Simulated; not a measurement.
## One crystal, many levels of theory: GaN (honeycomb bilayer)

Aim: the gap of GaN (honeycomb bilayer) at several levels of theory on one structure, with the time that each takes.

Calculated with an electronic-structure code; density functionals, hybrids and G0W0, plane waves, PAW.

This is a report of a sequence of runs, with most program output left out.

### Step 1. Set-up

The cell holds 4 atoms: 2 Ga and 2 N. Its edges and angles: a = 3.204 Å, b = 3.204 Å, c = 31.100 Å, α = 90.0°, β = 90.0°, γ = 120.0°. Regions: layer 1 (GaN-hc), 2 atoms (1 Ga and 1 N); layer 2 (GaN-hc), 2 atoms (1 Ga and 1 N). Vacuum lies along c.

The structure was relaxed with PBE-D3(BJ). The runs that relaxed it are not among those shown. The Coulomb interaction is cut off across the vacuum.

### Step 2. PBE on the 9×9×1 mesh

Levels along a band path, at the cheap level, show where the edges lie and whether the meshes to come will hold them.

This step: DFT, PBE, plane waves, PAW; PAW set soft_1.

The input, input.yaml:

```yaml
crystal:
  lattice:
    - [3.2040127423, 0.0, 0.0]
    - [-1.6020063712, 2.7747564289, 0.0]
    - [0.0, 0.0, 31.1]
  atoms:
    - { symbol: Ga, position: [0.3333333333, 0.6666666667, 0.4367666773] }
    - { symbol: "N", position: [0.6666666667, 0.3333333333, 0.4364445185] }
    - { symbol: Ga, position: [0.3333333333, 0.6666666667, 0.5632333227] }
    - { symbol: "N", position: [0.6666666667, 0.3333333333, 0.5635554815] }
  periodic: [true, true, false]
kpoints:
  mp_grid: { grid: [9, 9, 1] }
  band_path:
    path:
      - [0, 0, 0]
      - [0.5, 0, 0]
      - [0.3333333333333, 0.3333333333333, 0]
      - [0, 0, 0]
    npoints: 10
hamiltonian:
  xc: pbe
  pseudopotentials: { kind: paw, paw: { folder: soft_1 } }
scf:
  occupations: { method: fermi_dirac, width: 0.02 }
  n_extra_bands: 5
output:
  eigenvalues: true
  write_density: true
  write_potential: true
  elf: true
  volumetric_format: npy
```

Run with:

```console
> dft run input.yaml --threads 4 --pin off --max-ram 17510MiB --backend cpu --events-out ev --progress --plain --runs-dir out
```

Elapsed: 8.3 s, on 4 threads of Arm Neoverse N1, shared host; peak memory 0.52 GiB.

This step gave:

* filled bands: 18
* gap: 1.697 eV
* valence top at: K
* conduction bottom at: Γ
* least direct gap: 2.124 eV
* cell height: 31.1 Å
* thickness between outer atoms: 3.953 Å
* ionisation potential (top face): 5.178 eV
* electron affinity (top face): 3.481 eV

The gap is indirect, with the least direct gap 0.43 eV higher.

### Step 3. PBE+SOC on the 9×9×1 mesh

Spin-orbit coupling can split or shift the edges; a non-collinear run measures by how much.

This step: DFT, PBE with spin-orbit coupling, plane waves, PAW; PAW set soft_1.

input.yaml, the sections that differ from step 2:

```yaml
kpoints:
  mp_grid: { grid: [9, 9, 1] }
  band_path:
    path: [[0.0, 0.0, 0.0], [0.5, 0.0, 0.0], [0.3333333333, 0.3333333333, 0.0]]
    npoints: 1
hamiltonian:
  xc: pbe
  pseudopotentials: { kind: paw_fr, paw: { folder: soft_1 } }
scf:
  occupations: { method: fixed }
  n_extra_bands: 10
magnetization:
  noncollinear: true
  spin_orbit: true
# crystal, output: as in step 2
```

It took 34 s on 4 threads; peak memory 1.4 GiB.

This step gave:

```
gap                             : 1.694 eV
valence top at                  : K
conduction bottom at            : Γ
least direct gap                : 2.119 eV
cell height                     : 31.1 Å
thickness between outer atoms   : 3.953 Å
ionisation potential (top face) : 5.175 eV
electron affinity (top face)    : 3.480 eV
```

The gap is that of PBE.

### Step 4. HSE06 on the 6×6×1 mesh

The screened hybrid is the usual rung above semilocal functionals: a quarter of exact exchange, cut off beyond a few ångström.

This step: DFT, HSE06, plane waves, PAW; PAW set soft_1.

input.yaml: that of step 3 with these lines changed.

```diff
@@ -12,3 +12,3 @@
 kpoints:
-  mp_grid: { grid: [9, 9, 1] }
+  mp_grid: { grid: [6, 6, 1] }
   band_path:
@@ -17,15 +17,8 @@
 hamiltonian:
-  xc: pbe
-  pseudopotentials: { kind: paw_fr, paw: { folder: soft_1 } }
+  xc: hse06
+  pseudopotentials: { kind: paw, paw: { folder: soft_1 } }
 scf:
   occupations: { method: fixed }
-  n_extra_bands: 10
-magnetization:
-  noncollinear: true
-  spin_orbit: true
+  n_extra_bands: 5
 output:
   eigenvalues: true
-  write_density: true
-  write_potential: true
-  elf: true
-  volumetric_format: npy
```

Elapsed: 75 s, on 4 threads; peak memory 3.2 GiB.

Numbers from this step:

| Quantity | Value |
| --- | --- |
| gap | 2.895 eV |
| valence top at | K |
| conduction bottom at | Γ |
| least direct gap | 3.298 eV |
| ionisation potential (top face) | 5.869 eV |
| electron affinity (top face) | 2.974 eV |

The gap stands +1.20 eV against PBE.

### Step 5. G0W0@PBE, 6×6×1 mesh, 407 empty bands, screening to 75 eV, PAW set soft_1 files

Now the one-shot GW correction: screening in the RPA, then the self-energy of the levels asked for. This step takes PAW set soft_1 files.

This step: G0W0 on PBE, plane waves, PAW; PAW set soft_1.

input.yaml: that of step 4 with these lines changed.

```diff
@@ -13,7 +13,4 @@
   mp_grid: { grid: [6, 6, 1] }
-  band_path:
-    path: [[0.0, 0.0, 0.0], [0.5, 0.0, 0.0], [0.3333333333, 0.3333333333, 0.0]]
-    npoints: 1
 hamiltonian:
-  xc: hse06
+  xc: pbe
   pseudopotentials: { kind: paw, paw: { folder: soft_1 } }
@@ -21,4 +18,8 @@
   occupations: { method: fixed }
-  n_extra_bands: 5
-output:
-  eigenvalues: true
+  convergence: { dr2_threshold: 1.0e-10 }
+gw:
+  n_empty_bands: 407
+  ecut_chi: 75.0
+  qp_bands: [v2, c2]
+  qp_kpoints: band_edges
+  screening: { model: contour_deformation }
```

It took 4.9 min on 4 threads; peak memory 3.6 GiB; 19 min of CPU time.

This step gave:

| Quantity | Value |
| --- | --- |
| bands summed | 425 |
| plane waves in the screening matrix | 391 |
| G0W0 gap on the mesh | 3.196 eV |
| k of the valence top | 0.3333, 0.3333, 0 |
| k of the conduction bottom | 0, 0, 0 |
| starting gap on the mesh | 1.696 eV |
| least direct G0W0 gap on the computed points | 3.680 eV |

The gap on the mesh goes from 1.70 eV to 3.20 eV, a correction of +1.50 eV. Between the two edge states, bare exchange in place of the xc potential would open the gap by 7.65 eV, and correlation takes back 6.15 eV.

### Step 6. Gap and cost by level

Times are wall times on 4 threads of Arm Neoverse N1, shared host, good to a factor of about two. G0W0 rows are gaps on the mesh, lowered by the amount that the mesh misses the start's edges, a rough step that assumes the same correction there, and left as they are where G0W0 moved an edge. Each GW time includes its own self-consistent start, and the row with a band path holds that path's cost.

```csv
level,mesh,"empty bands, cutoff",gap (eV),least direct gap (eV),time
PBE,9×9×1,-,1.70,2.12,8.3 s
PBE+SOC,9×9×1,-,1.69,2.12,34 s
HSE06,6×6×1,-,2.90,3.30,75 s
G0W0@PBE,6×6×1,"407, 75 eV",3.20,-,4.9 min
```

### Step 7. Summary of results

```yaml
pbe: 1.70 eV
pbe_soc: 1.69 eV
hse06: 2.90 eV
g0w0_pbe: 3.20 eV (425 bands)
how_g0w0_is_read: gap on the mesh, lowered by the amount that the mesh misses the start's edges, a rough step that assumes the same correction there
known_limits: not at the basis limit; coarse mesh for a sheet; no spin-orbit coupling
```

**Reading.** No functional comes within 0.25 eV of G0W0@PBE. Of the functionals, HSE06 lies nearest G0W0@PBE (−0.30 eV), at 0.26 times its time. Spin-orbit coupling changes the PBE gap by −0.003 eV; only rows marked SOC hold it. Bands and cutoff are finite, so the gap is not at the basis limit. The miss can reach some tenths of an eV and take either sign; the mesh is an error of its own. The mesh in the plane is coarse for a sheet; gap and any exciton binding can still move on denser ones.

[Paths, hosts, dates, memory and timing lines, banners, echoed tables and standing remarks are left out of the program output.]

[Logs are printed without paths, hosts, clocks, repeated set-up lines and the standing remarks that a program may print on its own settings, such as how far it seeks lower states.]

[Runs of the session that timed out or met a known fault of the program may be left out.]

[Cells called generated may have been cut or substituted from an entry of the Crystallography Open Database or the Materials Project.]

[Hosts, paths, dates, database ids (printed as entryN), source tags and the programs' standing remarks are cut or masked in the printed files.]
